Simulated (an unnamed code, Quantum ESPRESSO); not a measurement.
# Pb(100), 5 layers, one monolayer of Si on bridge sites: vacuum level and surface dipole, part 3 of 6

Aim: the work function of each face of Pb(100), 5 layers, one monolayer of Si on bridge sites, and how it moves with functional, pseudopotentials and boundary condition.

Quantum ESPRESSO 7.5; plane-wave DFT, PBE, GBRV ultrasoft pseudopotentials; geometry and cross-check by the unnamed code with PAW datasets.

So far. Step 4 (Potential by pp.x): The vacuum is flat to 0.3 meV/Å, so its level is well defined. Inside the slab the curve depends on the local part of the pseudopotentials; only the vacuum level has a meaning of its own. Step 5 (Macroscopic average): Where the running mean is not flat inside, average.x's window, rounded to the grid, doesn't match the spacings there.

### 6. Density by pp.x

plot_num = 0 writes the valence density.

File rho.in:

```
&inputpp
  prefix = 'scf'
  outdir = './out'
  filplot = 'rho.dat'
  plot_num = 0
/
```

Started as:

```bash
$ OMP_NUM_THREADS=1 mpirun -n 4 pp.x -in rho.in > rho.out
```

The program printed:

```text
[banner, memory and clock lines left out]
Program POST-PROC v.7.5 starts

          URL

     ./out/scf.save/

     IMPORTANT: XC functional enforced from input :
     Exchange-correlation= PBE
                           (   1   4   3   4   0   0   0)
     Any further DFT definition will be discarded
     Please, verify this is what you really want

     Check: negative core charge=   -0.000006

     negative rho (up, down):  8.312E-02 0.000E+00

     Adding external electric field

     Computed dipole along edir(3) :
        Dipole               -0.1501 Ry au,         -0.3816 Debye
        Dipole field         -0.0008 Ry au,

        Potential amp.        0.0828 Ry
        Total length         52.4286 bohr

     Calling punch_plot, plot_num =   0
     Writing data to file  rho.dat
     Message from routine chdens:
     namelist plot not found or invalid, exiting
```

This step gave:

```
electrons by integration : 74.00 e
```

The valence density, planar mean oscillates, so the rows of the table below give means over windows of 2.49 Å about each position, cut where the curve ends. Its maxima inside the range that stand out by 2 % of the span (Å: e/Å³): 8.4: 0.815, 10.6: 0.814, 13.1: 0.813, 15.7: 0.811, 18.3: 0.810, 20.7: 0.170. Its minima: 9.5: 0.144, 12.0: 0.142, 14.6: 0.121, 17.1: 0.133, 19.8: 0.150.

Mean over planes. The valence density, planar mean by z; means over each step:

```
z (Å)  valence density, planar mean (e/Å³)
 1.25                                    0
 3.74                               8.4e-5
 6.23                               0.0318
 8.71                                0.457
11.21                                0.461
13.70                                0.449
16.19                                0.454
18.68                                0.459
21.17                                0.112
23.66                              0.00205
26.15                               2.9e-6
```

Valence density in the ca plane at fractional y = 0.000, with atoms of Pb and Si within 0.2 Å of it. It is the smooth field of the valence electrons, not physical close to the nuclei.

Ten steps, logarithmic in the rise over the least value, from '0' (0.0 e/Å³) to '9' (4.8 e/Å³), each cell a mean:
```
23589997421111124799985332221000000000000000
22468875321111123578864334332100000000000000
22245543222222222345544444443210000000000000
22223332222222222233333434444210000000000000
22222222222222222222333436544210000000000000
22234433222222222334434443343210000000000000
22356765322111223467654444432100000000000000
22479997421111124699975333321100000000000000
23589498521111135896985322211000000000000000
```
Columns run along c (16.0 Å, from fractional 0.40 to 0.95 of the cell), rows up along a (3.5 Å). Atoms in or near the plane, at fractional coordinates: Pb at (0.46, 0.00), Pb at (0.64, 0.00), Si at (0.72, 0.50).

The density integrates to 74.000 electrons, as the 74 of the input ask.

### 7. Projected density of states

projwfc.x splits the states by atom and orbital; the spilling says how much the atomic basis misses.

File pdos.in:

```
&projwfc
  prefix = 'scf'
  outdir = './out'
  filpdos = 'pdos'
  Emin = -4.983
  Emax = 7.017
  DeltaE = 0.1
  ngauss = 0
  degauss = 0.01
/
```

Started as:

```bash
$ OMP_NUM_THREADS=1 mpirun -n 4 projwfc.x -in pdos.in > pdos.out
```

The program printed:

```text
[banner, memory and clock lines left out]
Program PROJWFC v.7.5 starts

          URL

     ./out/scf.save/

     IMPORTANT: XC functional enforced from input :
     Exchange-correlation= PBE
                           (   1   4   3   4   0   0   0)
     Any further DFT definition will be discarded
     Please, verify this is what you really want

     Check: negative core charge=   -0.000006

     negative rho (up, down):  8.312E-02 0.000E+00

     Adding external electric field

     Computed dipole along edir(3) :
        Dipole               -0.1501 Ry au,         -0.3816 Debye
        Dipole field         -0.0008 Ry au,

        Potential amp.        0.0828 Ry
        Total length         52.4286 bohr

     Gaussian broadening (read from input): ngauss,degauss=   0    0.010000

     Calling projwave ....
     one sub-group per band group will be used

     linear algebra parallelized on   4 procs

  Problem Sizes
  natomwfc =           49
  nx       =           25
  nbnd     =           44
  nkstot   =           34
  npwx     =         2580
  nkb      =          108

     Atomic states used for projection
     (read from pseudopotential files):

     state #   1: atom   1 (Pb ), wfc  1 (l=2 m= 1)
     state #   2: atom   1 (Pb ), wfc  1 (l=2 m= 2)
     state #   3: atom   1 (Pb ), wfc  1 (l=2 m= 3)
     state #   4: atom   1 (Pb ), wfc  1 (l=2 m= 4)
     state #   5: atom   1 (Pb ), wfc  1 (l=2 m= 5)
     state #   6: atom   1 (Pb ), wfc  2 (l=0 m= 1)
     state #   7: atom   1 (Pb ), wfc  3 (l=1 m= 1)
     state #   8: atom   1 (Pb ), wfc  3 (l=1 m= 2)
     state #   9: atom   1 (Pb ), wfc  3 (l=1 m= 3)
     state #  10: atom   2 (Pb ), wfc  1 (l=2 m= 1)
     state #  11: atom   2 (Pb ), wfc  1 (l=2 m= 2)
     state #  12: atom   2 (Pb ), wfc  1 (l=2 m= 3)
     state #  13: atom   2 (Pb ), wfc  1 (l=2 m= 4)
     state #  14: atom   2 (Pb ), wfc  1 (l=2 m= 5)
     state #  15: atom   2 (Pb ), wfc  2 (l=0 m= 1)
     state #  16: atom   2 (Pb ), wfc  3 (l=1 m= 1)
     state #  17: atom   2 (Pb ), wfc  3 (l=1 m= 2)
     state #  18: atom   2 (Pb ), wfc  3 (l=1 m= 3)
     state #  19: atom   3 (Pb ), wfc  1 (l=2 m= 1)
     state #  20: atom   3 (Pb ), wfc  1 (l=2 m= 2)
     state #  21: atom   3 (Pb ), wfc  1 (l=2 m= 3)
     state #  22: atom   3 (Pb ), wfc  1 (l=2 m= 4)
     state #  23: atom   3 (Pb ), wfc  1 (l=2 m= 5)
     state #  24: atom   3 (Pb ), wfc  2 (l=0 m= 1)
     state #  25: atom   3 (Pb ), wfc  3 (l=1 m= 1)
     state #  26: atom   3 (Pb ), wfc  3 (l=1 m= 2)
     state #  27: atom   3 (Pb ), wfc  3 (l=1 m= 3)
     state #  28: atom   4 (Pb ), wfc  1 (l=2 m= 1)
     state #  29: atom   4 (Pb ), wfc  1 (l=2 m= 2)
     state #  30: atom   4 (Pb ), wfc  1 (l=2 m= 3)
     state #  31: atom   4 (Pb ), wfc  1 (l=2 m= 4)
     state #  32: atom   4 (Pb ), wfc  1 (l=2 m= 5)
     state #  33: atom   4 (Pb ), wfc  2 (l=0 m= 1)
     state #  34: atom   4 (Pb ), wfc  3 (l=1 m= 1)
     state #  35: atom   4 (Pb ), wfc  3 (l=1 m= 2)
     state #  36: atom   4 (Pb ), wfc  3 (l=1 m= 3)
     state #  37: atom   5 (Pb ), wfc  1 (l=2 m= 1)
     state #  38: atom   5 (Pb ), wfc  1 (l=2 m= 2)
     state #  39: atom   5 (Pb ), wfc  1 (l=2 m= 3)
     state #  40: atom   5 (Pb ), wfc  1 (l=2 m= 4)
     state #  41: atom   5 (Pb ), wfc  1 (l=2 m= 5)
     state #  42: atom   5 (Pb ), wfc  2 (l=0 m= 1)
     state #  43: atom   5 (Pb ), wfc  3 (l=1 m= 1)
     state #  44: atom   5 (Pb ), wfc  3 (l=1 m= 2)
     state #  45: atom   5 (Pb ), wfc  3 (l=1 m= 3)
     state #  46: atom   6 (Si ), wfc  1 (l=0 m= 1)
     state #  47: atom   6 (Si ), wfc  2 (l=1 m= 1)
     state #  48: atom   6 (Si ), wfc  2 (l=1 m= 2)
     state #  49: atom   6 (Si ), wfc  2 (l=1 m= 3)

[... projections of each state ...]
Lowdin Charges:

     Atom #   1: total charge =  13.9780, s =  1.8458,
     Atom #   1: total charge =  13.9780, p =  2.1387, pz=  0.6655, px=  0.7363, py=  0.7369,
     Atom #   1: total charge =  13.9780, d =  9.9934, dz2=  1.9990, dxz=  1.9988, dyz=  1.9988, dx2-y2=  1.9978, dxy=  1.9991,
     Atom #   2: total charge =  13.9745, s =  1.8314,
     Atom #   2: total charge =  13.9745, p =  2.1521, pz=  0.7194, px=  0.7174, py=  0.7152,
     Atom #   2: total charge =  13.9745, d =  9.9910, dz2=  1.9986, dxz=  1.9980, dyz=  1.9980, dx2-y2=  1.9979, dxy=  1.9985,
     Atom #   3: total charge =  13.9912, s =  1.8326,
     Atom #   3: total charge =  13.9912, p =  2.1672, pz=  0.7303, px=  0.7100, py=  0.7269,
     Atom #   3: total charge =  13.9912, d =  9.9913, dz2=  1.9985, dxz=  1.9982, dyz=  1.9982, dx2-y2=  1.9978, dxy=  1.9986,
     Atom #   4: total charge =  13.9498, s =  1.8394,
     Atom #   4: total charge =  13.9498, p =  2.1183, pz=  0.7143, px=  0.6946, py=  0.7095,
     Atom #   4: total charge =  13.9498, d =  9.9922, dz2=  1.9985, dxz=  1.9985, dyz=  1.9984, dx2-y2=  1.9978, dxy=  1.9989,
     Atom #   5: total charge =  13.9420, s =  1.7198,
     Atom #   5: total charge =  13.9420, p =  2.2350, pz=  0.8033, px=  0.7376, py=  0.6942,
     Atom #   5: total charge =  13.9420, d =  9.9871, dz2=  1.9975, dxz=  1.9943, dyz=  1.9986, dx2-y2=  1.9977, dxy=  1.9990,
     Atom #   6: total charge =   4.0218, s =  1.7709,
     Atom #   6: total charge =   4.0218, p =  2.2509, pz=  0.8155, px=  0.6948, py=  0.7406,
     Atom #   6: total charge =   4.0218, d =  0.0000, dz2=  0.0000, dxz=  0.0000, dyz=  0.0000, dx2-y2=  0.0000, dxy=  0.0000,
     Spilling Parameter:   0.0019
```

Numbers from this step:

```
spilling of the projection : 0.0019
```

Projected DOS an atom over height of the atomic layer and energy from the Fermi level. Columns are the atomic layers from the bottom up.

Values in states/eV, 22 rows by 6 columns, each cell a mean:
```
1.15 0.58 0.83 0.75 0.46 0.90
0.62 0.44 0.45 0.63 0.48 0.86
0.61 0.37 0.49 0.42 0.47 0.80
0.96 0.39 0.64 0.76 0.52 1.12
0.53 0.30 0.47 0.36 0.56 0.99
0.66 0.52 0.42 0.41 0.55 0.93
0.66 0.67 0.53 0.53 0.58 0.83
0.79 0.59 0.59 0.65 0.47 0.42
0.66 1.00 0.86 0.95 0.78 0.59
0.36 0.58 0.56 0.48 0.45 0.34
0.27 0.44 0.52 0.42 0.30 0.17
0.10 0.18 0.22 0.18 0.11 0.06
0.02 0.03 0.05 0.04 0.03 0.01
0.00 0.00 0.00 0.00 0.00 0.00
0.00 0.00 0.00 0.00 0.03 0.07
0.00 0.00 0.00 0.04 0.27 0.58
0.00 0.00 0.02 0.10 0.42 0.90
0.01 0.01 0.04 0.14 0.45 0.99
0.14 0.12 0.11 0.11 0.16 0.35
0.55 0.60 0.53 0.44 0.17 0.04
0.87 0.83 0.77 0.52 0.30 0.14
0.78 0.62 0.64 0.71 0.42 0.15
```
Columns: height of the atomic layer (Å) from 8.3 to 20.7 (not evenly spaced); rows upwards: energy from the Fermi level (eV) from -8.00 to 1.40.

The atomic orbitals miss 0.2 % of the occupied states; for empty states the projections can miss much more.

### 8. SCF with pw.x: open boundaries by the effective screening medium

The effective screening medium with bc1 puts vacuum on both sides and removes the images along the normal. The slab must sit about z = 0, symmetry is kept, and the .esm1 file holds the planar potential.

File esm.in:

```
&control
  prefix = 'esm'
  outdir = './out'
  pseudo_dir = './pseudo'
  calculation = 'scf'
  tprnfor = .true.
/
&system
  ibrav = 0
  nat = 6
  ntyp = 2
  ecutwfc = 40
  ecutrho = 200
  occupations = 'smearing'
  smearing = 'mv'
  degauss = 0.02
  assume_isolated = 'esm'
  esm_bc = 'bc1'
/
&electrons
  conv_thr = 1e-07
  mixing_beta = 0.4
  electron_maxstep = 120
  mixing_mode = 'local-TF'
/
ATOMIC_SPECIES
  Pb  207.2000  pb_pbe_v1.uspp.F.UPF
  Si  28.0850  si_pbe_v1.uspp.F.UPF
CELL_PARAMETERS angstrom
  3.50017856690000 0.00000000000000 0.00000000000000
  0.00000000000000 3.50017856690000 0.00000000000000
  0.00000000000000 0.00000000000000 28.90000000000000
ATOMIC_POSITIONS crystal
  Pb  0.000000000000 0.000000000000 -0.214070596816
  Pb  0.500000000000 0.500000000000 -0.128430458416
  Pb  0.000000000000 0.000000000000 -0.042790319916
  Pb  0.500000000000 0.500000000000 0.047669947421
  Pb  0.000000000000 0.000000000000 0.135766516737
  Si  0.500000000000 0.000000000000 0.214070596816
K_POINTS automatic
  8 8 1 0 0 0
```

Started as:

```bash
$ OMP_NUM_THREADS=1 mpirun -n 4 pw.x -nk 4 -in esm.in > esm.out
```

The program printed:

```text
[banner, memory and clock lines left out]
Program PWSCF v.7.5 starts
[citation notice left out]

[...]
Message from routine setup:
[...]
bravais-lattice index     =            0
     lattice parameter (alat)  =       6.6144  a.u.
     unit-cell volume          =    2389.3229 (a.u.)^3
     number of atoms/cell      =            6
     number of atomic types    =            2
     number of electrons       =        74.00
     number of Kohn-Sham states=           44
     kinetic-energy cutoff     =      40.0000  Ry
     charge density cutoff     =     200.0000  Ry
     scf convergence threshold =      1.0E-07
     mixing beta               =       0.4000
     number of iterations used =            8  local-TF  mixing
     Exchange-correlation= SLA  PW   PBE  PBE
                           (   1   4   3   4   0   0   0)

     Effective Screening Medium Method
     Boundary Conditions: Vacuum-Slab-Vacuum
     total charge in unit cell        =   0.0000
     grid points for fit at edges     =        4

[...]
PseudoPot. # 1 for Pb read from file:
     ./pseudo/pb_pbe_v1.uspp.F.UPF
     Pseudo is Ultrasoft + core correction, Zval = 14.0
     Generated by new atomic code, or converted to UPF format
     Using radial grid of  899 points,  6 beta functions with:
                l(1) =   0
                l(2) =   0
                l(3) =   1
                l(4) =   1
                l(5) =   2
                l(6) =   2
     Q(r) pseudized with  6 coefficients,  rinner =    1.000   1.000   1.000
                                                       1.000   1.000

     PseudoPot. # 2 for Si read from file:
     ./pseudo/si_pbe_v1.uspp.F.UPF
     Pseudo is Ultrasoft + core correction, Zval =  4.0
     Generated by new atomic code, or converted to UPF format
     Using radial grid of  899 points,  6 beta functions with:
                l(1) =   0
                l(2) =   0
                l(3) =   1
                l(4) =   1
                l(5) =   2
                l(6) =   2
     Q(r) pseudized with  8 coefficients,  rinner =    0.900   0.900   0.900
                                                       0.900   0.900

     atomic species   valence    mass     pseudopotential
     Pb               14.00   207.20000     Pb( 1.00)
     Si                4.00    28.08500     Si( 1.00)

      4 Sym. Ops. (no inversion) found

[...]
number of k points=    25  Marzari-Vanderbilt smearing, width (Ry)=  0.0200
[...]
Dense  grid:   113973 G-vectors     FFT dimensions: (  30,  30, 250)

     Smooth grid:    81627 G-vectors     FFT dimensions: (  27,  27, 225)

     Check: negative core charge=   -0.000007

     Initial potential from superposition of free atoms

     starting charge      73.9876, renormalised to      74.0000

     negative rho (up, down):  7.816E-02 0.000E+00
     Starting wfcs are   49 randomized atomic wfcs

     Self-consistent Calculation

     iteration #  1     ecut=    40.00 Ry     beta= 0.40
     Davidson diagonalization with overlap
     ethr =  1.00E-02,  avg # of iterations =  1.1

     Threshold (ethr) on eigenvalues was too large:
     Diagonalizing with lowered threshold

     Davidson diagonalization with overlap
     ethr =  6.03E-04,  avg # of iterations =  6.4

     negative rho (up, down):  7.743E-02 0.000E+00

     total energy              =    -830.18794015 Ry
     estimated scf accuracy    <       0.40418945 Ry

     iteration #  2     ecut=    40.00 Ry     beta= 0.40
[...]
negative rho (up, down):  7.675E-02 0.000E+00

[...]
total energy              =    -830.18645135 Ry
     estimated scf accuracy    <       0.15096718 Ry

     iteration #  3     ecut=    40.00 Ry     beta= 0.40
[...]
c_bands:  1 eigenvalues not converged
[...]
negative rho (up, down):  7.705E-02 0.000E+00

[...]
total energy              =    -830.19608525 Ry
     estimated scf accuracy    <       0.02371689 Ry

     iteration #  4     ecut=    40.00 Ry     beta= 0.40
[...]
c_bands:  1 eigenvalues not converged
     c_bands:  2 eigenvalues not converged
[...]
negative rho (up, down):  7.681E-02 0.000E+00

[...]
total energy              =    -830.20737575 Ry
     estimated scf accuracy    <       0.04170894 Ry

     iteration #  5     ecut=    40.00 Ry     beta= 0.40
[...]
c_bands:  2 eigenvalues not converged
[...]
negative rho (up, down):  7.596E-02 0.000E+00

[...]
total energy              =    -830.20703908 Ry
     estimated scf accuracy    <       0.01307040 Ry

     iteration #  6     ecut=    40.00 Ry     beta= 0.40
[...]
c_bands:  1 eigenvalues not converged
[...]
negative rho (up, down):  7.582E-02 0.000E+00

[...]
total energy              =    -830.20855738 Ry
     estimated scf accuracy    <       0.02196359 Ry

[...]
iteration # 26     ecut=    40.00 Ry     beta= 0.40
[...]
c_bands:  1 eigenvalues not converged
     c_bands:  1 eigenvalues not converged
[...]
negative rho (up, down):  8.056E-02 0.000E+00

[...]
total energy              =    -830.20941886 Ry
     estimated scf accuracy    <       0.00000102 Ry

     iteration # 27     ecut=    40.00 Ry     beta= 0.40
[...]
c_bands:  1 eigenvalues not converged
     c_bands:  5 eigenvalues not converged
     c_bands:  1 eigenvalues not converged
[...]
negative rho (up, down):  8.046E-02 0.000E+00

[...]
total energy              =    -830.20939781 Ry
     estimated scf accuracy    <       0.00000630 Ry

     iteration # 28     ecut=    40.00 Ry     beta= 0.40
[...]
negative rho (up, down):  8.045E-02 0.000E+00

[...]
total energy              =    -830.20937807 Ry
     estimated scf accuracy    <       0.00000023 Ry

     iteration # 29     ecut=    40.00 Ry     beta= 0.40
[...]
c_bands:  5 eigenvalues not converged
     c_bands:  1 eigenvalues not converged
[...]
negative rho (up, down):  8.048E-02 0.000E+00

[...]
End of self-consistent calculation

          k = 0.0000 0.0000 0.0000 ( 10253 PWs)   bands (ev):

   -21.5420 -21.4991 -21.4462 -21.4337 -21.3892 -21.3829 -21.3548 -21.3513
   -21.3382 -21.2899 -21.2894 -21.2583 -21.2473 -21.2373 -21.2154 -21.2116
   -21.2109 -21.1667 -21.1147 -21.1070 -21.1056 -21.0560 -20.9523 -20.9521
   -20.9376 -15.7475 -15.2596 -14.4517 -13.4364 -12.0662 -10.6630  -6.9650
    -5.6430  -3.9433  -2.3552  -2.0693  -2.0552  -1.7995  -1.7435  -0.9674
    -0.8773  -0.8723  -0.1542   0.1912

          k = 0.0000 0.1250 0.0000 ( 10245 PWs)   bands (ev):

   -21.5167 -21.4757 -21.4260 -21.4145 -21.3779 -21.3654 -21.3550 -21.3480
   -21.3334 -21.2980 -21.2925 -21.2571 -21.2513 -21.2341 -21.2216 -21.2090
   -21.2057 -21.1729 -21.1290 -21.1262 -21.1027 -21.0492 -20.9684 -20.9529
   -20.9466 -15.5500 -15.0728 -14.2772 -13.2822 -11.9559 -10.5457  -6.7755
    -5.6248  -4.3051  -3.4749  -2.9851  -2.7952  -2.2190  -1.9229  -1.5827
    -1.2364  -0.8712  -0.6862  -0.3064

[...]
the Fermi energy is    -4.2684 ev

!    total energy              =    -830.20936308 Ry
     estimated scf accuracy    <       0.00000009 Ry
     smearing contrib. (-TS)   =      -0.00101593 Ry
     internal energy E=F+TS    =    -830.20834715 Ry

     The total energy is F=E-TS. E is the sum of the following terms:
     one-electron contribution =   13151.69628217 Ry
     hartree contribution      =   -6561.72157402 Ry
     xc contribution           =    -320.91035445 Ry
     ewald contribution        =   -7099.27270085 Ry

     convergence has been achieved in  29 iterations

     negative rho (up, down):  8.048E-02 0.000E+00

     Forces acting on atoms (cartesian axes, Ry/au):

     atom    1 type  1   force =     0.00000000    0.00000000    0.00491805
     atom    2 type  1   force =     0.00000000    0.00000000   -0.01351273
     atom    3 type  1   force =     0.00000000    0.00000000    0.00839010
     atom    4 type  1   force =     0.00000000    0.00000000    0.00144790
     atom    5 type  1   force =     0.00000000    0.00000000   -0.00018436
     atom    6 type  2   force =     0.00000000    0.00000000   -0.00103964

     Total force =     0.016745     Total SCF correction =     0.001351

[...]
```

Read from the output:

* free energy: -11295.5738 eV
* Fermi energy: -4.268 eV
* vacuum line at the lower end of the cell, over the Fermi level: 3.678 eV
* vacuum line at the upper end of the cell, over the Fermi level: 4.859 eV

The potential energy, planar mean oscillates, so the rows of the table below give means over windows of 2.54 Å about each position, cut where the curve ends. Its maxima inside the range that stand out by 2 % of the span (Å: eV): -5.0: -0.0677, -2.4: -0.163, 0.1: 0.493, 2.7: 0.440, 5.2: 0.508. Its minima: -6.1: -13.4, -3.7: -13.6, -1.3: -13.6, 1.4: -13.7, 3.9: -13.4, 6.1: -7.05.

Electrostatic potential energy of an electron; zero at the Fermi level. Potential energy, planar mean against z; means over each step:

z (Å), potential energy, planar mean (eV) and a bar from the least value:
```
   -13.18        3.7 ###########################
   -10.64        3.7 ###########################
    -8.10        2.2 #######################
    -5.56       -6.5 
    -3.02       -6.7 
    -0.48       -6.1 ##
     2.06       -6.3 #
     4.60       -6.1 ##
     7.14        0.2 ##################
     9.68        4.8 ##############################
    12.22        4.9 ##############################
```

The vacuum levels are read from the outermost 0.7 Å of the cell on either side.

The run needed 29 iterations to bring the estimated error under 1e-07 Ry; the largest force on any atom, held or free, is 0.35 eV/Å.

The upper level is 4.859 eV against 4.855 eV from the periodic run.

(Continued in part 4 of 6.)

[Logs are printed without paths, hosts, clocks, repeated set-up lines and the standing remarks that a program may print on its own settings, such as how far it seeks lower states.]

[Hosts, paths, dates, database ids (printed as entryN), source tags and the programs' standing remarks are cut or masked in the printed files.]

[Maps of the electrostatic potential energy from the unnamed code leave out the sawtooth potential of an applied field or a dipole correction, so their vacuum need not be flat; planar profiles and work functions include it.]
